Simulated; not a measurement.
# 3-layer alpha-Ga2Se3 ferroelectric layer (AB) in a perpendicular field

Aim: how the 3-layer alpha-Ga2Se3 ferroelectric layer (AB) screens a field along its normal, and what the field does to its bands. A positive field points along +c.

Method: plane-wave DFT, PBE-D3(BJ), built-in PAW (set soft_1); PAW set soft_1.

### Step 1. Starting point

The cell holds 15 atoms: 9 Se and 6 Ga. Cell: a = 3.840 Å, b = 3.840 Å, c = 82.810 Å, α = 90.0°, β = 90.0°, γ = 120.0°. Regions: layer 1: alpha-Ga2Se3 ferroelectric layer, 5 atoms (3 Se and 2 Ga); layer 2: alpha-Ga2Se3 ferroelectric layer, 5 atoms (3 Se and 2 Ga); layer 3: alpha-Ga2Se3 ferroelectric layer, 5 atoms (3 Se and 2 Ga). Vacuum lies along c.

### Step 2. Relaxation

The starting cell is a guess, so the in-plane lattice and the atoms are relaxed first, with the slab cut off from its images along the normal.

File input.yaml:

```yaml
crystal:
  lattice:
    - [3.84, 0.0, 0.0]
    - [-1.92, 3.3255375505, 0.0]
    - [0.0, 0.0, 82.8104453331]
  atoms:
    - { symbol: Se, position: [0.0, 0.0, 0.3435556938] }
    - { symbol: Ga, position: [0.3333333333, 0.6666666667, 0.358523806] }
    - { symbol: Se, position: [0.3333333333, 0.6666666667, 0.3877471726] }
    - { symbol: Ga, position: [0.6666666667, 0.3333333333, 0.4078005897] }
    - { symbol: Se, position: [0.0, 0.0, 0.4228953039] }
    - { symbol: Se, position: [0.6666666667, 0.3333333333, 0.4603301949] }
    - { symbol: Ga, position: [0.0, 0.0, 0.4752983071] }
    - { symbol: Se, position: [0.0, 0.0, 0.5045216737] }
    - { symbol: Ga, position: [0.3333333333, 0.6666666667, 0.5245750909] }
    - { symbol: Se, position: [0.6666666667, 0.3333333333, 0.5396698051] }
    - { symbol: Se, position: [0.0, 0.0, 0.5771046961] }
    - { symbol: Ga, position: [0.3333333333, 0.6666666667, 0.5920728083] }
    - { symbol: Se, position: [0.3333333333, 0.6666666667, 0.6212961748] }
    - { symbol: Ga, position: [0.6666666667, 0.3333333333, 0.6413495921] }
    - { symbol: Se, position: [0.0, 0.0, 0.6564443062] }
  periodic: [true, true, false]
kpoints:
  mp_grid: { grid: [12, 12, 1] }
hamiltonian:
  xc: pbe
  dispersion: d3bj
  pseudopotentials: { kind: paw, paw: { folder: soft_1 } }
scf:
  occupations: { method: fermi_dirac, width: 0.05 }
  convergence: { dr2_threshold: 1.0e-09 }
relax:
  f_tol: 0.004
  max_steps: 90
  cell: {}
output:
  write_potential: true
  write_density: true
  volumetric_format: npy
```

Started as:

```bash
$ dft run input.yaml --threads 4 --pin off --max-ram 12288MiB --backend cpu --events-out ev --progress --plain --runs-dir out
```

Numbers of over 12 decimals in the logs are rounded to 6 here.

The log of the run:

```text
Warning: relax.cell: scf.convergence.dr2_threshold = 1e-9 eV is looser than the 1.16318736803e-10 eV advised for a relaxation that steers and ends on the stress (1e-10 eV for each atom of the cell: 15, times the square of relax.cell.stress_2d_tol = 0.05 N/m over 35.9 Å (the atoms' height at the walk's start and 5 Å past either face), 1.392e-2 GPa, over a crystal's default 0.05). What an SCF threshold leaves in a stress goes as its square root, and in the free energy as the threshold itself, and one threshold admits the most on a small cell: [figures from the program's tests cut] Set scf.convergence.dr2_threshold to 1.16318736803e-10 eV or tighter. [rest of the remark cut]
Engine: dft, x86_64-unknown-linux-gnu
Pseudopotentials: kind: paw
Pseudopotential: Se, paw, valence charge 16, recommended cutoff 420 eV (normal), soft_1/Se.paw
Pseudopotential: Ga, paw, valence charge 13, recommended cutoff 420 eV (normal), soft_1/Ga.paw
Functional definition: PBE
  parameter kappa = 0.804
  parameter beta = 0.066725
  exchange = pbe_x(kappa = kappa, mu = beta*pi^2/3)
  correlation = pbe_c(beta = beta)
Crystal: 15 atoms, lattice volume = 1057.495 Å³
Basis set: ecut = 420 eV, 20629 PW (Γ), exchange–correlation on 54×54×1152 points (8 copies of the dense FFT grid, shifted against one another)
Bands: 134, of which v1, the nominal top of the filled ones, is band 111 counted from 1 (110 counted from 0)
Symmetry: 6 space group operations
Space group: P3m1 (ITA 156), of the structure as read, at distance tolerance 1.0e-4 Å
k-points: 19 of 144 (time reversal used)
Non-local potential: Se, projectors of the file, l = 0: 2, l = 1: 2, l = 2: 3, l = 3: 1
Non-local potential: Ga, projectors of the file, l = 0: 2, l = 1: 2, l = 2: 3, l = 3: 1
PAW form: soft (Blöchl's): semilocal exchange-correlation on the pseudo side does not see the compensation charge
PAW one-centre angular grid: Se, 590 points (default); XC on 64 Gauss nodes
PAW one-centre angular grid: Ga, 590 points (default); XC on 64 Gauss nodes
Initial density: superposition of atomic densities (neutral atoms: chi_scale 0, normalization atom)
Initial wavefunctions: pseudopotential atomic-orbital guess
Functional: x = pbe(κ = 0.804, μ = 0.219515), c = pbe(β = 0.066725)
iter 1 solved again at ethr=2.91e-3 eV; its pass at ethr=3.10e-3 eV (dr2=6.47e0 eV) is discarded
SCF iter   1: F=—  HF=-71932.927783 eV  |F-HF|=—  |Δ(HF+E_count)|=         —  Δρ=2.16e-2  dr2=6.49e0  ethr=2.91e-3  ⟨swp⟩=2.7  Hψ=15087  notcnv=0
preconditioner: auto → Resta (q_TF=auto, 2.103 Å⁻¹)  ε∞=1.9  [insulator: Δε(μ)=1.177 eV  Ē_g=13.669 eV  σ=0.050 eV  W_gap=1.00  n_scr=204 (ndim 8)  ℏωp=13.1 eV  f_vac=0.646  D(μ)=0.00/eV (n_scr^D=0)  ε∞_Penn≈1.9  vacuum switching on, ρ_ref=1.4e-2 e/Å³]
SCF iter   2: F=—  HF=-71945.713238 eV  |F-HF|=—  |Δ(HF+E_count)|=    1.28e1  Δρ=3.63e-2  dr2=4.68e3  ethr=2.91e-3  ⟨swp⟩=5.2  Hψ=7580  notcnv=0  defer=288  recentre
preconditioner: auto → LDOS  [metal: Δε(μ)=0.025 eV  Ē_g=13.555 eV  σ=0.050 eV  W_gap=0.12  n_scr=204 (ndim 8)  ℏωp=13.1 eV  f_vac=0.647  D(μ)=4.84/eV (n_scr^D=22)  β→1.0]
SCF iter   3: F=—  HF=-71932.640142 eV  |F-HF|=—  |Δ(HF+E_count)|=    1.31e1  Δρ=2.01e-2  dr2=5.48e0  ethr=2.91e-3  ⟨swp⟩=4.1  Hψ=3928  notcnv=0  defer=211
SCF iter   4: F=—  HF=-71932.493359 eV  |F-HF|=—  |Δ(HF+E_count)|=   1.47e-1  Δρ=1.76e-2  dr2=4.50e0  ethr=2.47e-3  ⟨swp⟩=1.6  Hψ=2978  notcnv=0  defer=212
SCF iter   5: F=—  HF=-71932.085546 eV  |F-HF|=—  |Δ(HF+E_count)|=   4.08e-1  Δρ=1.42e-2  dr2=3.05e0  ethr=2.03e-3  ⟨swp⟩=1.8  Hψ=2825  notcnv=0  defer=245
SCF iter   6: F=—  HF=-71931.609290 eV  |F-HF|=—  |Δ(HF+E_count)|=   4.76e-1  Δρ=3.25e-3  dr2=4.04e-1  ethr=1.37e-3  ⟨swp⟩=3.0  Hψ=3641  notcnv=0  defer=246
SCF iter   7: F=—  HF=-71931.604420 eV  |F-HF|=—  |Δ(HF+E_count)|=   4.87e-3  Δρ=1.58e-3  dr2=3.08e-1  ethr=1.82e-4  ⟨swp⟩=2.6  Hψ=3953  notcnv=0  defer=284
SCF iter   8: F=—  HF=-71931.601314 eV  |F-HF|=—  |Δ(HF+E_count)|=   3.11e-3  Δρ=5.80e-4  dr2=2.44e-1  ethr=1.39e-4  ⟨swp⟩=1.6  Hψ=2331  notcnv=0  defer=284
SCF iter   9: F=—  HF=-71931.599288 eV  |F-HF|=—  |Δ(HF+E_count)|=   2.03e-3  Δρ=3.42e-4  dr2=2.17e-1  ethr=1.10e-4  ⟨swp⟩=1.1  Hψ=2271  notcnv=0  defer=284
SCF iter  10: F=—  HF=-71931.585695 eV  |F-HF|=—  |Δ(HF+E_count)|=   1.36e-2  Δρ=7.18e-4  dr2=6.60e-3  ethr=9.79e-5  ⟨swp⟩=2.3  Hψ=2691  notcnv=0  defer=288
SCF iter  11: F=—  HF=-71931.587345 eV  |F-HF|=—  |Δ(HF+E_count)|=   1.65e-3  Δρ=2.30e-4  dr2=3.71e-2  ethr=2.97e-6  ⟨swp⟩=2.8  Hψ=3802  notcnv=0  defer=277
SCF iter  12: F=—  HF=-71931.586580 eV  |F-HF|=—  |Δ(HF+E_count)|=   7.66e-4  Δρ=2.03e-4  dr2=1.29e-2  ethr=2.97e-6  ⟨swp⟩=2.1  Hψ=2904  notcnv=0  defer=277
SCF iter  13: F=—  HF=-71931.586333 eV  |F-HF|=—  |Δ(HF+E_count)|=   2.46e-4  Δρ=8.49e-5  dr2=1.87e-4  ethr=2.97e-6  ⟨swp⟩=2.2  Hψ=2538  notcnv=0  defer=267
SCF iter  14: F=—  HF=-71931.586410 eV  |F-HF|=—  |Δ(HF+E_count)|=   7.67e-5  Δρ=6.29e-5  dr2=2.98e-3  ethr=8.42e-8  ⟨swp⟩=2.7  Hψ=3662  notcnv=0  defer=267
SCF iter  15: F=—  HF=-71931.586352 eV  |F-HF|=—  |Δ(HF+E_count)|=   5.82e-5  Δρ=2.56e-5  dr2=3.97e-4  ethr=8.42e-8  ⟨swp⟩=2.1  Hψ=2696  notcnv=0  defer=267
SCF iter  16: F=—  HF=-71931.586343 eV  |F-HF|=—  |Δ(HF+E_count)|=   8.95e-6  Δρ=1.06e-5  dr2=9.34e-6  ethr=8.42e-8  ⟨swp⟩=1.8  Hψ=2324  notcnv=0  defer=267
SCF iter  17: F=—  HF=-71931.586493 eV  |F-HF|=—  |Δ(HF+E_count)|=   1.50e-4  Δρ=7.16e-6  dr2=2.33e-6  ethr=4.21e-9  ⟨swp⟩=2.4  Hψ=3709  notcnv=0  defer=267
SCF iter  18: F=—  HF=-71931.586493 eV  |F-HF|=—  |Δ(HF+E_count)|=   2.78e-7  Δρ=3.44e-6  dr2=1.48e-6  ethr=1.05e-9  ⟨swp⟩=2.7  Hψ=3658  notcnv=0  defer=267
SCF iter  19: F=—  HF=-71931.586493 eV  |F-HF|=—  |Δ(HF+E_count)|=   5.37e-8  Δρ=1.52e-6  dr2=2.57e-7  ethr=6.67e-10  ⟨swp⟩=2.6  Hψ=3632  notcnv=0  defer=267
SCF iter  20: F=—  HF=-71931.586493 eV  |F-HF|=—  |Δ(HF+E_count)|=   2.39e-8  Δρ=6.10e-7  dr2=3.91e-9  ethr=1.16e-10  ⟨swp⟩=2.9  Hψ=3029  notcnv=0  defer=267
SCF iter  21: F=—  HF=-71931.586493 eV  |F-HF|=—  |Δ(HF+E_count)|=   7.06e-9  Δρ=2.49e-7  dr2=3.94e-9  ethr=1.76e-12  ⟨swp⟩=3.0  Hψ=5122  notcnv=0  defer=267
SCF iter  22: F=—  HF=-71931.586493 eV  |F-HF|=—  |Δ(HF+E_count)|=  5.24e-10  Δρ=1.33e-7  dr2=1.22e-9  ethr=1.76e-12  ⟨swp⟩=2.3  Hψ=3558  notcnv=0  defer=267
SCF iter  23: F=-71931.586493 eV  HF=-71931.586493 eV  |F-HF|=2.31e-9  |Δ(HF+E_count)|=   2.10e-9  Δρ=6.68e-8  dr2=6.39e-11  ethr=1.00e-12  ⟨swp⟩=8.5  Hψ=14061  notcnv=0
SCF 1 converged in 23 iterations: F = -71931.586493 eV  dr2 = 6.39e-11
[...]
preconditioner: auto → LDOS  [metal: Δε(μ)=0.070 eV  Ē_g=14.220 eV  σ=0.050 eV  W_gap=0.33  n_scr=192 (ndim 8)  ℏωp=13.3 eV  f_vac=0.658  D(μ)=1.09/eV (n_scr^D=10)  β→1.0]
SCF iter   2: F=—  HF=-71931.931609 eV  |F-HF|=—  |Δ(HF+E_count)|=   1.58e-4  Δρ=1.71e-5  dr2=1.55e-6  ethr=4.84e-10  ⟨swp⟩=4.1  Hψ=7282  notcnv=0
SCF iter   3: F=—  HF=-71931.931608 eV  |F-HF|=—  |Δ(HF+E_count)|=   1.43e-6  Δρ=7.83e-6  dr2=7.52e-7  ethr=4.84e-10  ⟨swp⟩=2.9  Hψ=5132  notcnv=0
SCF iter   4: F=—  HF=-71931.931607 eV  |F-HF|=—  |Δ(HF+E_count)|=   5.04e-7  Δρ=2.30e-6  dr2=9.25e-8  ethr=3.39e-10  ⟨swp⟩=2.6  Hψ=4183  notcnv=0
SCF iter   5: F=—  HF=-71931.931607 eV  |F-HF|=—  |Δ(HF+E_count)|=   5.08e-8  Δρ=6.25e-7  dr2=3.03e-8  ethr=4.16e-11  ⟨swp⟩=2.7  Hψ=4661  notcnv=0
SCF iter   6: F=—  HF=-71931.931607 eV  |F-HF|=—  |Δ(HF+E_count)|=   4.06e-9  Δρ=3.04e-7  dr2=1.81e-8  ethr=1.36e-11  ⟨swp⟩=2.3  Hψ=3712  notcnv=0
SCF iter   7: F=—  HF=-71931.931607 eV  |F-HF|=—  |Δ(HF+E_count)|=  7.86e-10  Δρ=1.13e-7  dr2=1.61e-9  ethr=8.15e-12  ⟨swp⟩=1.9  Hψ=2716  notcnv=0
iter 8 met the thresholds in force, and the SCF goes on: an eigenvalue changes by 2.85 meV, over its tolerance of 1.12 meV (output.eigenvalues, Limitations)
SCF iter   8: F=-71931.931607 eV  HF=-71931.931607 eV  |F-HF|=0.00e0  |Δ(HF+E_count)|=  1.46e-10  Δρ=4.71e-8  dr2=1.34e-10  ethr=1.00e-12  ⟨swp⟩=13.5  Hψ=18646  notcnv=0
iter 9 met the thresholds in force, and the SCF goes on: an eigenvalue changes by 1.86 meV, over its tolerance of 1.04 meV (output.eigenvalues, Limitations)
SCF iter   9: F=-71931.931607 eV  HF=-71931.931607 eV  |F-HF|=1.40e-9  |Δ(HF+E_count)|=   1.38e-9  Δρ=2.69e-8  dr2=2.03e-11  ethr=1.00e-12  ⟨swp⟩=6.8  Hψ=14732  notcnv=0
Mixer restart at iter 9: flushing history
SCF iter  10: F=-71931.931607 eV  HF=-71931.931607 eV  |F-HF|=5.63e-8  |Δ(HF+E_count)|=   2.58e-9  Δρ=1.66e-7  dr2=5.90e-8  ethr=1.00e-12  ⟨swp⟩=1.1  Hψ=2548  notcnv=0  κ⁻¹=1.0e0(r=1)
SCF iter  11: F=-71931.931607 eV  HF=-71931.931607 eV  |F-HF|=3.51e-9  |Δ(HF+E_count)|=  6.11e-10  Δρ=2.58e-8  dr2=1.81e-10  ethr=1.00e-12  ⟨swp⟩=6.7  Hψ=13673  notcnv=0
SCF 8 converged in 11 iterations: F = -71931.931607 eV  dr2 = 1.81e-10
relax step   8: F+E_penalty+E_count = -71931.93160738 eV  Δ(F+E_penalty+E_count) = +1.641e-3 eV  max|allowed force component| = 5.424e-4 eV/Å  Δτ_max = 0.0000 Å  P = +0.009 N/m  Ω = 1030.558 Å³  fix = [c, alpha, beta]  reactions: c +0.000 N/m  stress off target by 8.54e-3 N/m on what of the cell is left free  SCF on the basis re-selected at this cell (its energy is not comparable with the rows above)  (11 SCF iters)
basis re-selected at this cell: Δ(F+E_penalty+E_count) = +1.641e-3 eV, ΔP = +0.007 N/m vs the last step (what re-selecting the basis moved, of the pressure what is left beyond the Pulay correction that the steps carried, after the strain that the cell walked since its last selection, with what the two solves' SCF thresholds leave and, on support functions, any second-order correction that the steps lacked; it is no m [...]
WARN: The output density's exchange-correlation potential varies sharply where the density is thin. Do not read a vacuum level from v_tot or v_xc, or from such a field of the output density. On a cell that repeats whose density bears no net charge and no dipole along the vacuum's axis use v_es (v_loc + v_h of the components); under efield.dipole_correction with no amplitude use v_es + v_field, which holds any externa [...]
SCF converged after 11 iterations
an eigenvalue changed by more than its tolerance at an iteration that met the thresholds in force, so the SCF went on 2 times, its first undamped step at iteration 9: the last check found none over its tolerance
Free energy (F): -71931.931607 eV
Harris-Foulkes:  -71931.931607 eV  (|F-HF|=3.51e-9)
Internal energy: -71931.922513 eV  (E = F + TS)
E sigma→0 (E₀):  -71931.927060 eV
Entropy (-TS):   -0.009094 eV (-0.606 meV/atom)
Fermi energy:    -4.879283 eV
--- Per-component energies (eV) ---
  E_band       = -6733.988068
  E_kinetic    = 1666.028689
  E_local      = -4123754.809261  (includes V_loc(G=0)·N_el)
  E_nonlocal   = -3741.351460
  E_hartree    = 2062197.531300
  E_xc         = -1143.366748
  E_vxc        = -1146.261955  (∫ρ·V_xc dr)
  E_paw        = -31129.623398  (= ΣΔE_a)
  E_vpaw       = -4152.645405  (= ΣTr[D̂ρ^β])
  E_aug_tail   = -0.004669  (compensation charges beyond the density's cutoff)
  E_ewald      = 2023978.159182
  E_disp       = -4.486148  (pairwise vdW)
  E_smearing   = -0.009094  (= −TS)
  E_closure    = 0.000000  (closes the sum)
  Σ components = -71931.931607   (vs F -71931.931607, Δ=0.00e0)
--- Forces (eV/Å), atoms counted from 1 ---
  atom   1  Se     0.00000000    -0.00000000    -0.00019022
  atom   2  Ga     0.00000000    -0.00000000    -0.00012018
  atom   3  Se     0.00000000    -0.00000000     0.00022486
  atom   4  Ga    -0.00000000     0.00000000    -0.00042951
  atom   5  Se     0.00000000     0.00000000     0.00021038
  atom   6  Se     0.00000000    -0.00000000     0.00041667
  atom   7  Ga    -0.00000000    -0.00000000     0.00000579
  atom   8  Se     0.00000000    -0.00000000    -0.00004181
  atom   9  Ga    -0.00000000     0.00000000     0.00022814
  atom  10  Se     0.00000000     0.00000000     0.00042212
  atom  11  Se    -0.00000000    -0.00000000    -0.00054248
  atom  12  Ga     0.00000000    -0.00000000     0.00013050
  atom  13  Se     0.00000000    -0.00000000    -0.00018675
  atom  14  Ga    -0.00000000     0.00000000    -0.00012629
  atom  15  Se    -0.00000000     0.00000000    -0.00000270
  max |Σ_I F_I| component: 1.48e-6 eV/Å
--- 2D stress c σ (N/m, compression-positive) ---
        0.008538       0.000000       0.000000
        0.000000       0.008538      -0.000000
        0.000000      -0.000000       0.000000
  P = ½ c Tr σ = 0.0085 N/m
--- Band table (eV; the first three rows and the last of 19) ---
  k-point 0: bands = [... 107 lower, -5.2710, -5.2710, -5.1370, -5.1370, -4.9326, -4.3415, -3.8501, -3.5179, ... 19 higher]
  k-point 1: bands = [... 107 lower, -5.5801, -5.5266, -5.3514, -4.9790, -4.4627, -3.8551, -3.3983, -3.2145, ... 19 higher]
  k-point 2: bands = [... 107 lower, -5.8786, -5.8285, -5.4793, -4.9340, -3.9605, -3.3800, -3.2217, -2.8857, ... 19 higher]
  k-point 18: bands = [... 107 lower, -6.9566, -6.5711, -6.0795, -5.4732, -3.9840, -3.6036, -3.4108, -2.9164, ... 19 higher]
  the weakly bound empty levels are not read free of the cell's end (no_gap_told)
--- Relaxed structure (7 steps of the walk, 7 accepted, 1 SCFs on fresh bases) ---
  F+E_penalty+E_count = -71931.93160738 eV   max|allowed force component| = 5.424e-4 eV/Å   (the final SCF, on the basis selected at the relaxed cell)
  cell:  # Å, volume = 1030.5576 Å³
    - [3.790777, 0, 0]
    - [-1.895389, 3.282909, 0]
    - [0, 0, 82.8104453331]
  atoms:
    - { symbol: Se, position: [-6.203210381817194e-18, -1.973729821365554e-17, 0.348451] }
    - { symbol: Ga, position: [0.333333, 0.666667, 0.362347] }
    - { symbol: Se, position: [0.333333, 0.666667, 0.390672] }
    - { symbol: Ga, position: [0.666667, 0.333333, 0.409738] }
    - { symbol: Se, position: [-1.4046264975138478e-17, -1.9737298213655542e-17, 0.424954] }
    - { symbol: Se, position: [0.666667, 0.333333, 0.462532] }
    - { symbol: Ga, position: [-1.6955223408716767e-17, -1.973729821365554e-17, 0.476305] }
    - { symbol: Se, position: [-1.925316016692901e-17, -1.973729821365554e-17, 0.504697] }
    - { symbol: Ga, position: [0.333333, 0.666667, 0.523662] }
    - { symbol: Se, position: [0.666667, 0.333333, 0.538910] }
    - { symbol: Se, position: [-2.4424386427497892e-17, -1.973729821365554e-17, 0.575409] }
    - { symbol: Ga, position: [0.333333, 0.666667, 0.589182] }
    - { symbol: Se, position: [0.333333, 0.666667, 0.617583] }
    - { symbol: Ga, position: [0.666667, 0.333333, 0.636750] }
    - { symbol: Se, position: [-3.2038222865085855e-17, -1.973729821365554e-17, 0.651995] }
```

It took 13 min on 4 threads of AMD EPYC 7R13 (Zen 3), shared host; peak memory 3.9 GiB; 51 min of CPU time.

Relaxation path:

```
step  energy less that of the first step (eV)  largest force component (eV/Å)  volume (Å³)
   1                                   0.0000                          0.8369      1057.49
   2                                  -0.2764                          0.4126      1039.98
   3                                  -0.3365                          0.1508      1027.76
   4                                  -0.3446                          0.0644      1028.58
   5                                  -0.3467                          0.0145      1029.84
   6                                  -0.3467                          0.0075      1030.38
   7                                  -0.3468                          0.0005      1030.56
  8*                                  -0.3451                          0.0005      1030.56
```

Relaxation steps marked * repeat the geometry before them on a plane-wave basis chosen anew for their cell, so energy and pressure can jump there.

The run keeps the 6 symmetry operations that it works with, so distortions that break them were not tested.

```
cell as run  before  after  change
      a (Å)   3.840  3.791  -1.3 %
      b (Å)   3.840  3.791  -1.3 %
```

The atoms that moved most (Å, along periodic axes as changes of fractional coordinates times the final cell, across vacuum about the mean position):

```
atom     dx     dy      dz  length
 Se1  0.000  0.000   0.405   0.405
Ga14  0.000  0.000  -0.381   0.381
Se15  0.000  0.000  -0.368   0.368
 Ga2  0.000  0.000   0.317   0.317
Se13  0.000  0.000  -0.308   0.308
 Se3  0.000  0.000   0.242   0.242
Ga12  0.000  0.000  -0.239   0.239
 Se6  0.000  0.000   0.182   0.182
```

Numbers from this step:

```yaml
energy_at_zero_smearing: -71931.9271 eV
```

The lattice constant a goes from 3.840 to 3.791 Å.

(Part 1 of 3 ends here.)

[Logs are printed without paths, hosts, clocks, repeated set-up lines and the standing remarks that a program may print on its own settings, such as how far it seeks lower states.]

[Hosts, paths, dates, database ids (printed as entryN), source tags and the programs' standing remarks are cut or masked in the printed files.]

[Maps of the electrostatic potential energy from the program leave out the sawtooth potential of an applied field or a dipole correction, so their vacuum need not be flat; planar profiles and work functions include it.]
